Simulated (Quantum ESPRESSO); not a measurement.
# Ga2S2, 1 layer, stepped through biaxial strain, part 3 of 8

Wanted: a table for Ga2S2, 1 layer against biaxial strain, and what can be fitted to it.

Quantum ESPRESSO 7.5; plane-wave DFT, PBE, GBRV ultrasoft pseudopotentials.

So far. Step 2 (Variable-cell relaxation of the reference):  The last row is no step: it is a fresh SCF in the final cell with a new plane-wave basis, -2 meV from the row before. Step 3 (Relaxation with pw.x, -4 %): The relaxation lowers the energy by 12 meV an atom.

### 4. Self-consistent run, -4 %

The self-consistent run of this member.

Input file m0.scf.in:

```
&control
  prefix = 'm0.scf'
  outdir = './out'
  pseudo_dir = './pseudo'
  calculation = 'scf'
  tprnfor = .true.
/
&system
  ibrav = 0
  nat = 4
  ntyp = 2
  ecutwfc = 40
  ecutrho = 200
  occupations = 'smearing'
  smearing = 'fd'
  degauss = 0.002
  nbnd = 29
/
&electrons
  conv_thr = 1e-09
  mixing_beta = 0.4
  electron_maxstep = 120
  mixing_mode = 'plain'
/
ATOMIC_SPECIES
  S   32.0600  s_pbe_v1.4.uspp.F.UPF
  Ga  69.7230  ga_pbe_v1.4.uspp.F.UPF
CELL_PARAMETERS angstrom
  3.47869385088000 0.00000000000000 0.00000000000000
  -1.73934692544000 3.01263724704000 0.00000000000000
  0.00000000000000 0.00000000000000 19.43875161000000
ATOMIC_POSITIONS crystal
  S   0.333333333300 0.666666666700 0.377149530000
  Ga  0.000000000000 0.000000000000 0.436583958400
  Ga  0.000000000000 0.000000000000 0.563416041600
  S   0.333333333300 0.666666666700 0.622850470000
K_POINTS automatic
  12 12 1 0 0 0
```

Run with:

```bash
$ OMP_NUM_THREADS=1 mpirun -n 4 pw.x -nk 4 -in m0.scf.in > m0.scf.out
```

What it wrote:

```text
[banner, memory and clock lines left out]
Program PWSCF v.7.5 starts
[citation notice left out]

[...]
Message from routine setup:
[...]
bravais-lattice index     =            0
     lattice parameter (alat)  =       6.5738  a.u.
     unit-cell volume          =    1374.7636 (a.u.)^3
     number of atoms/cell      =            4
     number of atomic types    =            2
     number of electrons       =        50.00
     number of Kohn-Sham states=           29
     kinetic-energy cutoff     =      40.0000  Ry
     charge density cutoff     =     200.0000  Ry
     scf convergence threshold =      1.0E-09
     mixing beta               =       0.4000
     number of iterations used =            8  plain     mixing
     Exchange-correlation=  SLA  PW   PBX  PBC
                           (   1   4   3   4   0   0   0)

[...]
PseudoPot. # 1 for S  read from file:
     ./pseudo/s_pbe_v1.4.uspp.F.UPF
     Pseudo is Ultrasoft + core correction, Zval =  6.0
     Generated by new atomic code, or converted to UPF format
     Using radial grid of  907 points,  6 beta functions with:
                l(1) =   0
                l(2) =   0
                l(3) =   1
                l(4) =   1
                l(5) =   2
                l(6) =   2
     Q(r) pseudized with  8 coefficients,  rinner =    1.300   1.300   1.300
                                                       1.300   1.300

     PseudoPot. # 2 for Ga read from file:
     ./pseudo/ga_pbe_v1.4.uspp.F.UPF
     Pseudo is Ultrasoft + core correction, Zval = 19.0
     Generated by new atomic code, or converted to UPF format
     Using radial grid of  871 points,  6 beta functions with:
                l(1) =   0
                l(2) =   0
                l(3) =   1
                l(4) =   1
                l(5) =   2
                l(6) =   2
     Q(r) pseudized with  8 coefficients,  rinner =    1.250   1.250   1.250
                                                       1.250   1.250

     atomic species   valence    mass     pseudopotential
     S                 6.00    32.06000     S ( 1.00)
     Ga               19.00    69.72300     Ga( 1.00)

     12 Sym. Ops. (no inversion) found

[...]
number of k points=    19  Fermi-Dirac smearing, width (Ry)=  0.0020
[...]
Dense  grid:    65703 G-vectors     FFT dimensions: (  30,  30, 180)

     Smooth grid:    46917 G-vectors     FFT dimensions: (  27,  27, 150)

     Initial potential from superposition of free atoms

     starting charge      47.9999, renormalised to      50.0000

     negative rho (up, down):  2.148E-03 0.000E+00
     Starting wfcs are   32 randomized atomic wfcs

     per-process dynamical memory:    56.7 Mb

     Self-consistent Calculation

     iteration #  1     ecut=    40.00 Ry     beta= 0.40
     Davidson diagonalization with overlap
     ethr =  1.00E-02,  avg # of iterations =  3.5

     negative rho (up, down):  1.182E-03 0.000E+00

     total energy              =    -876.11393529 Ry
     estimated scf accuracy    <       8.62128915 Ry

     iteration #  2     ecut=    40.00 Ry     beta= 0.40
[...]
negative rho (up, down):  8.661E-04 0.000E+00

[...]
total energy              =    -878.80193011 Ry
     estimated scf accuracy    <       1.23225685 Ry

     iteration #  3     ecut=    40.00 Ry     beta= 0.40
[...]
negative rho (up, down):  6.324E-04 0.000E+00

[...]
total energy              =    -879.03786189 Ry
     estimated scf accuracy    <       0.23655087 Ry

     iteration #  4     ecut=    40.00 Ry     beta= 0.40
[...]
negative rho (up, down):  5.199E-04 0.000E+00

[...]
total energy              =    -879.05357297 Ry
     estimated scf accuracy    <       0.02126444 Ry

     iteration #  5     ecut=    40.00 Ry     beta= 0.40
[...]
negative rho (up, down):  4.387E-04 0.000E+00

[...]
total energy              =    -879.05812421 Ry
     estimated scf accuracy    <       0.01737513 Ry

     iteration #  6     ecut=    40.00 Ry     beta= 0.40
[...]
negative rho (up, down):  3.870E-04 0.000E+00

[...]
total energy              =    -879.06038328 Ry
     estimated scf accuracy    <       0.00083463 Ry

[...]
iteration # 11     ecut=    40.00 Ry     beta= 0.40
[...]
negative rho (up, down):  3.175E-04 0.000E+00

[...]
total energy              =    -879.06072783 Ry
     estimated scf accuracy    <       0.00000025 Ry

     iteration # 12     ecut=    40.00 Ry     beta= 0.40
[...]
negative rho (up, down):  3.152E-04 0.000E+00

[...]
total energy              =    -879.06072784 Ry
     estimated scf accuracy    <       0.00000003 Ry

     iteration # 13     ecut=    40.00 Ry     beta= 0.40
[...]
negative rho (up, down):  3.138E-04 0.000E+00

[...]
total energy              =    -879.06072784 Ry
     estimated scf accuracy    <          2.8E-09 Ry

     iteration # 14     ecut=    40.00 Ry     beta= 0.40
[...]
negative rho (up, down):  3.117E-04 0.000E+00

[...]
End of self-consistent calculation

          k = 0.0000 0.0000 0.0000 (  5953 PWs)   bands (ev):

   -94.5153 -94.5153 -94.5143 -94.5143 -94.4728 -94.4591 -15.1458 -15.0103
   -15.0103 -14.9548 -14.9548 -14.9211 -14.9197 -14.9197 -14.7760 -14.7760
   -14.5469 -14.2135  -7.2918  -4.6459  -1.4587  -1.4587  -1.3798  -1.3792
    -1.3792   2.1175   3.3269   4.9106   4.9106

          k = 0.0000 0.0962 0.0000 (  5933 PWs)   bands (ev):

   -94.5152 -94.5152 -94.5143 -94.5143 -94.4728 -94.4591 -15.1580 -15.0400
   -15.0338 -15.0073 -14.9495 -14.9231 -14.9176 -14.8639 -14.7766 -14.7666
   -14.4239 -14.1219  -7.2220  -4.6136  -2.0150  -1.9085  -1.5826  -1.4908
    -1.3063   2.4737   3.7148   4.4981   4.9401

[...]
the Fermi energy is     0.8430 ev

!    total energy              =    -879.06072783 Ry
     estimated scf accuracy    <          2.3E-10 Ry
     smearing contrib. (-TS)   =      -0.00000000 Ry
     internal energy E=F+TS    =    -879.06072783 Ry

     The total energy is F=E-TS. E is the sum of the following terms:
     one-electron contribution =   -3315.78651691 Ry
     hartree contribution      =    1661.10437837 Ry
     xc contribution           =    -114.06109923 Ry
     ewald contribution        =     889.68250995 Ry

     convergence has been achieved in  14 iterations

     negative rho (up, down):  3.117E-04 0.000E+00

     Forces acting on atoms (cartesian axes, Ry/au):

     atom    1 type  1   force =     0.00000000    0.00000000    0.00001846
     atom    2 type  2   force =     0.00000000    0.00000000   -0.00006259
     atom    3 type  2   force =     0.00000000    0.00000000    0.00006259
     atom    4 type  1   force =    -0.00000000   -0.00000000   -0.00001846

     Total force =     0.000092     Total SCF correction =     0.000042
     SCF correction compared to forces is large: reduce conv_thr to get better values

[...]
```

Elapsed: 30 s, on 4 MPI ranks of Arm Neoverse V1, shared host; peak memory 0.44 GiB.

Read from the output:

| Property | Result |
| --- | --- |
| free energy | -11960.2305 eV |
| Fermi energy | 0.843 eV |
| valence top, on the run's zero | -1.221 eV |
| conduction bottom, on the run's zero | 1.534 eV |
| gap by band count | 2.756 eV |

### 5. Potential by pp.x, -4 %

plot_num = 11 writes the bare and Hartree potential, from which vacuum levels or, in a crystal, the mean potential are read.

Input file m0.pot.in:

```
&inputpp
  prefix = 'm0.scf'
  outdir = './out'
  filplot = 'm0.pot.dat'
  plot_num = 11
/
```

Run with:

```bash
$ OMP_NUM_THREADS=1 mpirun -n 4 pp.x -in m0.pot.in > m0.pot.out
```

What it wrote:

```text
[banner, memory and clock lines left out]
Program POST-PROC v.7.5 starts

          URL

     ./out/m0.scf.save/

     IMPORTANT: XC functional enforced from input :
     Exchange-correlation= PBE
                           (   1   4   3   4   0   0   0)
     Any further DFT definition will be discarded
     Please, verify this is what you really want

     negative rho (up, down):  3.117E-04 0.000E+00

     Calling punch_plot, plot_num =  11
     Writing data to file  m0.pot.dat
     Message from routine chdens:
     namelist plot not found or invalid, exiting
```

The job ended after 0.98 s (4 MPI ranks; peak memory 0.09 GiB; 3.6 s of CPU time).

Numbers from this step:

| Quantity | Value |
| --- | --- |
| slope of the potential above | 5.87e-5 eV/Å |
| upper vacuum line continued to the top atoms, over the valence top | 6.473 eV |
| slope of the potential below | -5.74e-5 eV/Å |
| lower vacuum line continued to the bottom atoms, over the valence top | 6.473 eV |
| vacuum level at the upper face over the valence top of the mesh | 6.473 eV |
| vacuum level at the lower face over the valence top of the mesh | 6.473 eV |

Electrostatic potential energy of an electron; zero at the highest filled level of the SCF mesh. Potential energy, planar mean against z:

z (Å), potential energy, planar mean (eV) and a bar from the least value:
```
      0.0        6.5 ##############################
      0.5        6.5 ##############################
      1.0        6.5 ##############################
      1.5        6.5 ##############################
      2.0        6.5 ##############################
      2.5        6.5 ##############################
      3.0        6.5 ##############################
      3.5        6.5 ##############################
      4.0        6.5 ##############################
      4.5        6.5 ##############################
      5.0        6.4 ##############################
      5.5        6.3 ##############################
      6.0        5.8 #############################
      6.5        3.2 ########################
      7.0       -6.1 ########
      7.5      -10.4 
      8.0       -7.7 #####
      8.5       -8.7 ####
      9.0       -3.5 #############
      9.5        2.4 #######################
     10.0        2.0 ######################
     10.5       -4.5 ###########
     11.0       -8.8 ###
     11.5       -7.8 #####
     12.0      -10.7 
     12.5       -4.7 ##########
     13.0        3.8 #########################
     13.5        5.9 #############################
     14.0        6.4 ##############################
     14.5        6.4 ##############################
     15.0        6.5 ##############################
     15.5        6.5 ##############################
     16.0        6.5 ##############################
     16.5        6.5 ##############################
     17.0        6.5 ##############################
     17.5        6.5 ##############################
     18.0        6.5 ##############################
     18.5        6.5 ##############################
     19.0        6.5 ##############################
```

(Part 3 of 8 ends here.)

[Logs are printed without paths, hosts, clocks, repeated set-up lines and the standing remarks that a program may print on its own settings, such as how far it seeks lower states.]

[Hosts, paths, dates, database ids (printed as entryN), source tags and the programs' standing remarks are cut or masked in the printed files.]

[Maps of the electrostatic potential energy from the unnamed code leave out the sawtooth potential of an applied field or a dipole correction, so their vacuum need not be flat; planar profiles and work functions include it.]
